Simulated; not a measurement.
**Pulling apart: O2, between Ag (111) faces with pyramids**

When does the contact break, and what does it conduct before?

Program: an electronic-structure code. Level of theory: DFT PBE, plane waves, PAW; relaxation of a junction, electrodes held but for their tips, in the first sound run; inputs show where later runs differ. Results are calculated unless marked as measured.

### Step 1. Starting point

The cell holds 64 atoms: 62 Ag and 2 O. Its edges and angles: a = 8.803 Å, b = 8.803 Å, c = 26.749 Å, α = 90.0°, β = 90.0°, γ = 60.0°. Electrodes: Ag (111) 3x3 face with a four-atom pyramid; the apex atoms were set 5.520 Å apart. Regions: lower lead, 31 atoms (31 Ag); bridge, 2 atoms (2 O); upper lead, 31 atoms (31 Ag). The structure is stacked along c, and the current runs across the ab planes.

### Step 2. Relaxation of the scattering region, displacement 0 Å

The bridge and the electrodes' tips relax, while 54 atoms stay at the lead's spacing, so that the ends still repeat as a lead.

input.yaml reads:

```yaml
crystal:
  lattice:
    - [8.8034794258, 0.0, 0.0]
    - [4.4017397129, 7.6240368244, 0.0]
    - [0.0, 0.0, 26.7485920478]
  atoms:
    - { symbol: Ag, position: [0.722222222, 0.722222222, 0.0] }
    - { symbol: Ag, position: [0.722222222, 0.055555556, 0.0] }
    - { symbol: Ag, position: [0.722222222, 0.388888889, 0.0] }
    - { symbol: Ag, position: [0.055555556, 0.722222222, 0.0] }
    - { symbol: Ag, position: [0.055555556, 0.055555556, 0.0] }
    - { symbol: Ag, position: [0.055555556, 0.388888889, 0.0] }
    - { symbol: Ag, position: [0.388888889, 0.722222222, 0.0] }
    - { symbol: Ag, position: [0.388888889, 0.055555556, 0.0] }
    - { symbol: Ag, position: [0.388888889, 0.388888889, 0.0] }
    - { symbol: Ag, position: [0.833333333, 0.833333333, 0.089574943] }
    - { symbol: Ag, position: [0.833333333, 0.166666667, 0.089574943] }
    - { symbol: Ag, position: [0.833333333, 0.5, 0.089574943] }
    - { symbol: Ag, position: [0.166666667, 0.833333333, 0.089574943] }
    - { symbol: Ag, position: [0.166666667, 0.166666667, 0.089574943] }
    - { symbol: Ag, position: [0.166666667, 0.5, 0.089574943] }
    - { symbol: Ag, position: [0.5, 0.833333333, 0.089574943] }
    - { symbol: Ag, position: [0.5, 0.166666667, 0.089574943] }
    - { symbol: Ag, position: [0.5, 0.5, 0.089574943] }
    - { symbol: Ag, position: [0.944444444, 0.944444444, 0.179149887] }
    - { symbol: Ag, position: [0.944444444, 0.277777778, 0.179149887] }
    - { symbol: Ag, position: [0.944444444, 0.611111111, 0.179149887] }
    - { symbol: Ag, position: [0.277777778, 0.944444444, 0.179149887] }
    - { symbol: Ag, position: [0.277777778, 0.277777778, 0.179149887] }
    - { symbol: Ag, position: [0.277777778, 0.611111111, 0.179149887] }
    - { symbol: Ag, position: [0.611111111, 0.944444444, 0.179149887] }
    - { symbol: Ag, position: [0.611111111, 0.277777778, 0.179149887] }
    - { symbol: Ag, position: [0.611111111, 0.611111111, 0.179149887] }
    - { symbol: Ag, position: [0.388888889, 0.388888889, 0.26872483] }
    - { symbol: Ag, position: [0.722222222, 0.388888889, 0.26872483] }
    - { symbol: Ag, position: [0.388888889, 0.722222222, 0.26872483] }
    - { symbol: Ag, position: [0.5, 0.5, 0.352029527] }
    - { symbol: O, position: [0.528397863, 0.5, 0.430912184], spin: 0.4 }
    - { symbol: O, position: [0.471602137, 0.5, 0.479512873], spin: 0.4 }
    - { symbol: Ag, position: [0.5, 0.5, 0.558395529] }
    - { symbol: Ag, position: [0.611111111, 0.611111111, 0.641700227] }
    - { symbol: Ag, position: [0.277777778, 0.611111111, 0.641700227] }
    - { symbol: Ag, position: [0.611111111, 0.277777778, 0.641700227] }
    - { symbol: Ag, position: [0.388888889, 0.388888889, 0.73127517] }
    - { symbol: Ag, position: [0.388888889, 0.722222222, 0.73127517] }
    - { symbol: Ag, position: [0.388888889, 0.055555556, 0.73127517] }
    - { symbol: Ag, position: [0.722222222, 0.388888889, 0.73127517] }
    - { symbol: Ag, position: [0.722222222, 0.722222222, 0.73127517] }
    - { symbol: Ag, position: [0.722222222, 0.055555556, 0.73127517] }
    - { symbol: Ag, position: [0.055555556, 0.388888889, 0.73127517] }
    - { symbol: Ag, position: [0.055555556, 0.722222222, 0.73127517] }
    - { symbol: Ag, position: [0.055555556, 0.055555556, 0.73127517] }
    - { symbol: Ag, position: [0.5, 0.5, 0.820850113] }
    - { symbol: Ag, position: [0.5, 0.833333333, 0.820850113] }
    - { symbol: Ag, position: [0.5, 0.166666667, 0.820850113] }
    - { symbol: Ag, position: [0.833333333, 0.5, 0.820850113] }
    - { symbol: Ag, position: [0.833333333, 0.833333333, 0.820850113] }
    - { symbol: Ag, position: [0.833333333, 0.166666667, 0.820850113] }
    - { symbol: Ag, position: [0.166666667, 0.5, 0.820850113] }
    - { symbol: Ag, position: [0.166666667, 0.833333333, 0.820850113] }
    - { symbol: Ag, position: [0.166666667, 0.166666667, 0.820850113] }
    - { symbol: Ag, position: [0.611111111, 0.611111111, 0.910425057] }
    - { symbol: Ag, position: [0.611111111, 0.944444444, 0.910425057] }
    - { symbol: Ag, position: [0.611111111, 0.277777778, 0.910425057] }
    - { symbol: Ag, position: [0.944444444, 0.611111111, 0.910425057] }
    - { symbol: Ag, position: [0.944444444, 0.944444444, 0.910425057] }
    - { symbol: Ag, position: [0.944444444, 0.277777778, 0.910425057] }
    - { symbol: Ag, position: [0.277777778, 0.611111111, 0.910425057] }
    - { symbol: Ag, position: [0.277777778, 0.944444444, 0.910425057] }
    - { symbol: Ag, position: [0.277777778, 0.277777778, 0.910425057] }
magnetization:
  spin_polarized: true
kpoints:
  mp_grid: { grid: [2, 2, 1] }
scf:
  occupations: { method: fermi_dirac, width: 0.1 }
hamiltonian:
  xc: pbe
relax:
  constraints:
    - { sites: [0, 1, 2, 3, 4, 5, 6, 7, 8, 9, 10, 11, 12, 13, 14, 15, 16, 17, 18, 19, 20, 21, 22, 23, 24, 25, 26, 37, 38, 39, 40, 41, 42, 43, 44, 45, 46, 47, 48, 49, 50, 51, 52, 53, 54, 55, 56, 57, 58, 59, 60, 61, 62, 63] }
  f_tol: 0.05
  max_steps: 45
```

Started as:

```bash
> dft run input.yaml --threads 16 --pin off --max-ram 61440MiB --backend cuda --events-out ev --progress --plain --runs-dir out
```

Numbers of over 12 decimals in the logs are rounded to 6 here.

The program printed:

```text
Engine: dft, aarch64-unknown-linux-gnu
Pseudopotentials: kind: paw
Pseudopotential: Ag, paw, valence charge 19, recommended cutoff 420 eV (normal), Ag.paw
Pseudopotential: O, paw, valence charge 6, recommended cutoff 420 eV (normal), O.paw
Functional definition: PBE
  parameter kappa = 0.804
  parameter beta = 0.066725
  exchange = pbe_x(kappa = kappa, mu = beta*pi^2/3)
  correlation = pbe_c(beta = beta)
[...]
Crystal: 64 atoms, lattice volume = 1795.313 Å³
Basis set: ecut = 420 eV, 35075 PW (Γ), exchange–correlation on 120×120×360 points (8 copies of the dense FFT grid, shifted against one another)
Bands: 715, of which v1, the nominal top of the filled ones, is band 595 counted from 1 (594 counted from 0)
Symmetry: 2 space group operations
Space group: P-1 (ITA 2), of the structure as read, at distance tolerance 1.2e-4 Å
Magnetic group: BNS 2.4 (UNI 4), of the structure as read, at distance tolerance 1.2e-4 Å
k-points: 4
Non-local potential: Ag, projectors of the file, l = 0: 3, l = 1: 2, l = 2: 2, l = 3: 1
Non-local potential: O, projectors of the file, l = 0: 2, l = 1: 2, l = 2: 1
PAW form: soft (Blöchl's): semilocal exchange-correlation on the pseudo side does not see the compensation charge
PAW one-centre angular grid: Ag, 590 points (default); XC on 64 Gauss nodes
PAW one-centre angular grid: O, 110 points (default); XC on 64 Gauss nodes
Initial density: superposition of atomic densities (chi_scale 0.1, normalization cell, long waves of neutral atoms (reshape's long-wave potential 4.44 eV rms, cloud 2.11 Å wide))
Starting moments: Σ|m| = 0.8 μB on 2 of 64 sites
Initial wavefunctions: pseudopotential atomic-orbital guess
[...]
Functional: x = pbe(κ = 0.804, μ = 0.219515), c = pbe(β = 0.066725)
SCF iter   1: F=—  HF=-471787.860093 eV  |F-HF|=—  |Δ(HF+E_count)|=         —  Δρ=5.45e-2 (↑5.45e-2 ↓4.73e-2)  dr2=1.18e3  dr2_m=2.48e-1  M=0.021 μB ∫|m|=0.155 μB  β_m=0.30  ethr=3.10e-3  ⟨swp⟩=6.0  Hψ=21443  notcnv=0  defer=322
preconditioner: auto → none  [metal: Δε(μ)=0.010 eV  Ē_g=9.550 eV  σ=0.100 eV  W_gap=0.03  n_scr=512 (ndim 8)  ℏωp=23.1 eV  f_vac=0.343  D(μ)=28.91/eV (n_scr^D=152)  sad-step TF]
SCF iter   2: F=—  HF=-471745.269382 eV  |F-HF|=—  |Δ(HF+E_count)|=    4.26e1  Δρ=1.66e-2 (↑1.66e-2 ↓1.46e-2)  dr2=2.74e2  dr2_m=8.75e-2  M=0.067 μB ∫|m|=0.211 μB  β_m=0.30  ethr=3.10e-3  ⟨swp⟩=3.8  Hψ=12613  notcnv=0  defer=712
[...]
SCF iter  18: F=—  HF=-471732.761728 eV  |F-HF|=—  |Δ(HF+E_count)|=   2.23e-2  Δρ=4.03e-3 (↑2.14e-3 ↓4.03e-3)  dr2=2.51e0  dr2_m=1.93e-2  M=1.454 μB ∫|m|=1.600 μB  β_m=0.30  ethr=3.53e-6  ⟨swp⟩=2.6  Hψ=9782  notcnv=0  defer=678
Mixer restart at iter 18: flushing history
spin-set hold released at iteration 18 (site moments' squared step at or under half its running peak, from the soft ceiling on): the magnetisation degrees of freedom join the quasi-Newton model from the next iteration; the mixer history was flushed
SCF iter  19: F=—  HF=-471736.927492 eV  |F-HF|=—  |Δ(HF+E_count)|=    4.17e0  Δρ=1.72e-2 (↑4.61e-3 ↓1.72e-2)  dr2=8.75e1  dr2_m=8.73e-1  M=0.066 μB ∫|m|=0.254 μB  β_m=0.08  ethr=3.53e-6  ⟨swp⟩=4.0  Hψ=21090  notcnv=0  defer=700  recentre
[...]
SCF iter  35: F=-471732.733790 eV  HF=-471732.733788 eV  |F-HF|=1.06e-6  |Δ(HF+E_count)|=   3.42e-6  Δρ=6.99e-6 (↑6.99e-6 ↓6.26e-6)  dr2=3.98e-7  dr2_m=6.42e-7  M=0.964 μB ∫|m|=1.163 μB  ethr=1.04e-9  ⟨swp⟩=2.5  Hψ=11305  notcnv=0
SCF 1 converged in 35 iterations: F = -471732.733790 eV  dr2 = 3.98e-7
  greatest PAW one-centre occupation: 1.000 electrons in one spin orbital (limit 2), on the Ag atom at site 50 (counted from 0), in its partial waves of l = 0
relax step   1: F+E_penalty+E_count = -471732.73378955 eV  Δ(F+E_penalty+E_count) = +0.000e0 eV  max|allowed force component| = 2.553e0 eV/Å  Δτ_max = 0.0000 Å  (35 SCF iters, dr2 threshold 6.25e-5 eV, accepted)
[...]
Starting moments: Σ|m| = 0.8 μB on 2 of 64 sites; this step starts from the density that it was given
[...]
iter 1 solved again at ethr=1.22e-4 eV; its pass at ethr=3.10e-3 eV (dr2=1.46e0 eV) is discarded
[...]
SCF 2 converged in 14 iterations: F = -471733.070566 eV  dr2 = 8.69e-5
relax step   2: F+E_penalty+E_count = -471733.07056582 eV  Δ(F+E_penalty+E_count) = -3.368e-1 eV  max|allowed force component| = 2.192e0 eV/Å  Δτ_max = 0.1268 Å  (14 SCF iters, dr2 threshold 1.00e-4 eV, accepted)
[...]
SCF 3 converged in 16 iterations: F = -471733.189338 eV  dr2 = 4.06e-5
relax step   3: F+E_penalty+E_count = -471733.18933832 eV  Δ(F+E_penalty+E_count) = -1.188e-1 eV  max|allowed force component| = 2.064e0 eV/Å  Δτ_max = 0.2000 Å  (16 SCF iters, dr2 threshold 1.00e-4 eV, accepted)
[...]
relax step   4: F+E_penalty+E_count = -471733.33116766 eV  Δ(F+E_penalty+E_count) = -1.418e-1 eV  max|allowed force component| = 9.719e-2 eV/Å  Δτ_max = 0.1230 Å  (13 SCF iters, dr2 threshold 1.00e-4 eV, accepted)
[...]
relax step   5: F+E_penalty+E_count = -471733.33190206 eV  Δ(F+E_penalty+E_count) = -7.344e-4 eV  max|allowed force component| = 1.375e-1 eV/Å  Δτ_max = 0.0333 Å  (19 SCF iters, accepted)
[...]
SCF 6 converged in 16 iterations: F = -471733.333515 eV  dr2 = 2.08e-9
relax step   6: F+E_penalty+E_count = -471733.33351463 eV  Δ(F+E_penalty+E_count) = -1.613e-3 eV  max|allowed force component| = 1.183e-2 eV/Å  Δτ_max = 0.0138 Å  (16 SCF iters, accepted)
SCF converged after 16 iterations
[...]
- { symbol: Ag, position: [0.722222222, 0.388888889, -1.562499965567302e-10] }
    - { symbol: Ag, position: [0.055556, 0.722222, -1.562499965567302e-10] }
    - { symbol: Ag, position: [0.055556, 0.055555556, -1.562499965567302e-10] }
    - { symbol: Ag, position: [0.055556, 0.388888889, -1.562499965567302e-10] }
    - { symbol: Ag, position: [0.388889, 0.722222, -1.562499965567302e-10] }
    - { symbol: Ag, position: [0.388888889, 0.055555556, -1.562499965567302e-10] }
    - { symbol: Ag, position: [0.388889, 0.388888889, -1.562499965567302e-10] }
    - { symbol: Ag, position: [0.833333, 0.833333333, 0.089575] }
    - { symbol: Ag, position: [0.833333, 0.166666667, 0.089575] }
    - { symbol: Ag, position: [0.833333, 0.5, 0.089575] }
    - { symbol: Ag, position: [0.166667, 0.833333333, 0.089575] }
    - { symbol: Ag, position: [0.166667, 0.166666667, 0.089575] }
    - { symbol: Ag, position: [0.166667, 0.5, 0.089575] }
    - { symbol: Ag, position: [0.500000, 0.833333333, 0.089575] }
    - { symbol: Ag, position: [0.5, 0.166666667, 0.089575] }
    - { symbol: Ag, position: [0.500000, 0.5, 0.089575] }
    - { symbol: Ag, position: [0.944444, 0.944444444, 0.179150] }
    - { symbol: Ag, position: [0.944444, 0.277777778, 0.179150] }
    - { symbol: Ag, position: [0.944444, 0.611111111, 0.179150] }
    - { symbol: Ag, position: [0.277778, 0.944444444, 0.179150] }
    - { symbol: Ag, position: [0.277778, 0.277777778, 0.179150] }
    - { symbol: Ag, position: [0.277778, 0.611111111, 0.179150] }
    - { symbol: Ag, position: [0.611111111, 0.944444444, 0.179150] }
    - { symbol: Ag, position: [0.611111, 0.277777778, 0.179150] }
    - { symbol: Ag, position: [0.611111, 0.611111111, 0.179150] }
    - { symbol: Ag, position: [0.392744, 0.392498, 0.265477] }
    - { symbol: Ag, position: [0.716605, 0.391719, 0.265039] }
    - { symbol: Ag, position: [0.392253, 0.715748, 0.265276] }
    - { symbol: Ag, position: [0.502775, 0.500162, 0.352287] }
    - { symbol: O, position: [0.553627, 0.499616, 0.438203] }
    - { symbol: O, position: [0.446373, 0.500384, 0.472222] }
    - { symbol: Ag, position: [0.497225, 0.499838, 0.558138] }
    - { symbol: Ag, position: [0.607256, 0.607502, 0.644948] }
    - { symbol: Ag, position: [0.283395, 0.608281, 0.645386] }
    - { symbol: Ag, position: [0.607747, 0.284252, 0.645149] }
    - { symbol: Ag, position: [0.388889, 0.388888889, 0.731275] }
    - { symbol: Ag, position: [0.388889, 0.722222, 0.731275] }
    - { symbol: Ag, position: [0.388888889, 0.055555556, 0.731275] }
    - { symbol: Ag, position: [0.722222222, 0.388888889, 0.731275] }
    - { symbol: Ag, position: [0.722222, 0.722222, 0.731275] }
    - { symbol: Ag, position: [0.722222, 0.055555556, 0.731275] }
    - { symbol: Ag, position: [0.055556, 0.388888889, 0.731275] }
[...]
- { symbol: Ag, position: [0.166667, 0.5, 0.820850] }
    - { symbol: Ag, position: [0.166667, 0.833333333, 0.820850] }
    - { symbol: Ag, position: [0.166667, 0.166666667, 0.820850] }
    - { symbol: Ag, position: [0.611111, 0.611111111, 0.910425] }
    - { symbol: Ag, position: [0.611111111, 0.944444444, 0.910425] }
    - { symbol: Ag, position: [0.611111, 0.277777778, 0.910425] }
    - { symbol: Ag, position: [0.944444, 0.611111111, 0.910425] }
    - { symbol: Ag, position: [0.944444, 0.944444444, 0.910425] }
    - { symbol: Ag, position: [0.944444, 0.277777778, 0.910425] }
    - { symbol: Ag, position: [0.277778, 0.611111111, 0.910425] }
    - { symbol: Ag, position: [0.277778, 0.944444444, 0.910425] }
    - { symbol: Ag, position: [0.277778, 0.277777778, 0.910425] }
```

Elapsed: 22 s, on 1 × NVIDIA GB200 with 16 threads of Arm Neoverse V2, shared host; peak memory 2 GiB; 1.8 min of CPU time.

Relaxation path:

```tsv
step	energy less that of the first step (eV)	largest force component (eV/Å)
1	0.0000	2.5533
2	-0.3368	2.1916
3	-0.4555	2.0643
4	-0.5974	0.0972
5	-0.5981	0.1375
6	-0.5997	0.0118
```

The run keeps the 2 symmetry operations that it works with, so distortions that break them were not tested.

The atoms that moved most (Å):

```tsv
atom	dx	dy	dz	length
O33	-0.220	0.003	-0.195	0.294
O32	0.220	-0.003	0.195	0.294
Ag29	-0.037	0.022	-0.099	0.107
Ag36	0.037	-0.022	0.099	0.107
Ag30	0.001	-0.049	-0.092	0.105
Ag37	-0.001	0.049	0.092	0.105
Ag28	0.050	0.028	-0.087	0.104
Ag35	-0.050	-0.028	0.087	0.104
```

Numbers from this step:

- energy at zero smearing: -471732.9057 eV
- total moment: 1.069 μB
- absolute moment: 1.276 μB

Site moment by element, in μB:

```tsv
element	atoms	mean	spread (r.m.s.)	least	largest
Ag	62	0.000	0.002	-0.001	0.010
O	2	0.334	0.000	0.334	0.334
```

The atoms farthest from the mean of their element:

```tsv
atom	x, y, z (Å)	site moment (μB)
Ag31	6.63, 3.81, 9.42	0.010
Ag34	6.58, 3.81, 14.93	0.010
Ag55	2.20, 1.27, 21.96	-0.001
Ag10	11.00, 6.35, 2.40	-0.001
Ag14	2.20, 1.27, 2.40	-0.001
Ag51	11.00, 6.35, 21.96	-0.001
Ag5	0.73, 0.42, 0.00	-0.001
Ag60	12.47, 7.20, 24.35	-0.001
```

The largest force component on a free atom ends at 0.012 eV/Å, under the limit of 0.05. The apex atoms end 5.51 Å apart, and their nearest bridge atoms lie at 2.34 Å (Ag–O) and 2.34 Å (Ag–O).

(Part 1 of 5 ends here.)

[Logs are printed without paths, hosts, clocks, repeated set-up lines and the standing remarks that a program may print on its own settings, such as how far it seeks lower states.]

[Hosts, paths, dates, database ids (printed as entryN), source tags and the programs' standing remarks are cut or masked in the printed files.]
